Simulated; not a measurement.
Rows from a G0W0 calculation on Si2As4W (MoSi2N4-type monolayer) (G0W0 on LDA, plane waves, PAW; PAW set soft_1; 3×3×1 mesh, 258 empty bands, screening to 39 eV, PAW set soft_1 files), in eV. Spin-orbit coupling is left out.

| row | k | band | start | Σx | Σc at the solution | Vxc |
| --- | --- | --- | --- | --- | --- | --- |
| A | (0.333, 0.333, 0.000) | c2 | -3.797 | -11.934 | -3.756 | -16.178 |
| B | (0.333, 0.333, 0.000) | v2 | -6.898 | -15.463 | 2.167 | -13.563 |
| C | (0.333, 0.333, 0.000) | v1 | -4.801 | -18.917 | 1.174 | -18.504 |
| D | (0.333, 0.333, 0.000) | c1 | -4.347 | -14.006 | -3.987 | -18.584 |

Question: Give the quasiparticle energies and the shift of each level.

The quasiparticle equation reads E = start + Σx + Σc(E) − Vxc.

| row | E (eV) | shift (eV) |
| --- | --- | --- |
| A | -3.309 | +0.488 |
| B | -6.631 | +0.267 |
| C | -4.039 | +0.761 |
| D | -3.756 | +0.591 |

The gap over the computed points goes from 0.45 eV to 0.28 eV.

Limits: not at the basis limit; coarse mesh for a sheet; no spin-orbit coupling.

The run (G0W0, LDA, Si2As4W, 7 atoms, k-mesh 3×3×1, cutoff 420 eV, 258 empty bands, screening cutoff 39 eV, contour deformation) took 51 s on 4 threads of Arm Neoverse V1, shared host.

[Runs of the session that timed out or met a known fault of the program may be left out.]

[Cells called generated may have been cut or substituted from an entry of the Crystallography Open Database or the Materials Project.]

[Hosts, paths, dates, database ids (printed as entryN), source tags and the programs' standing remarks are cut or masked in the printed files.]
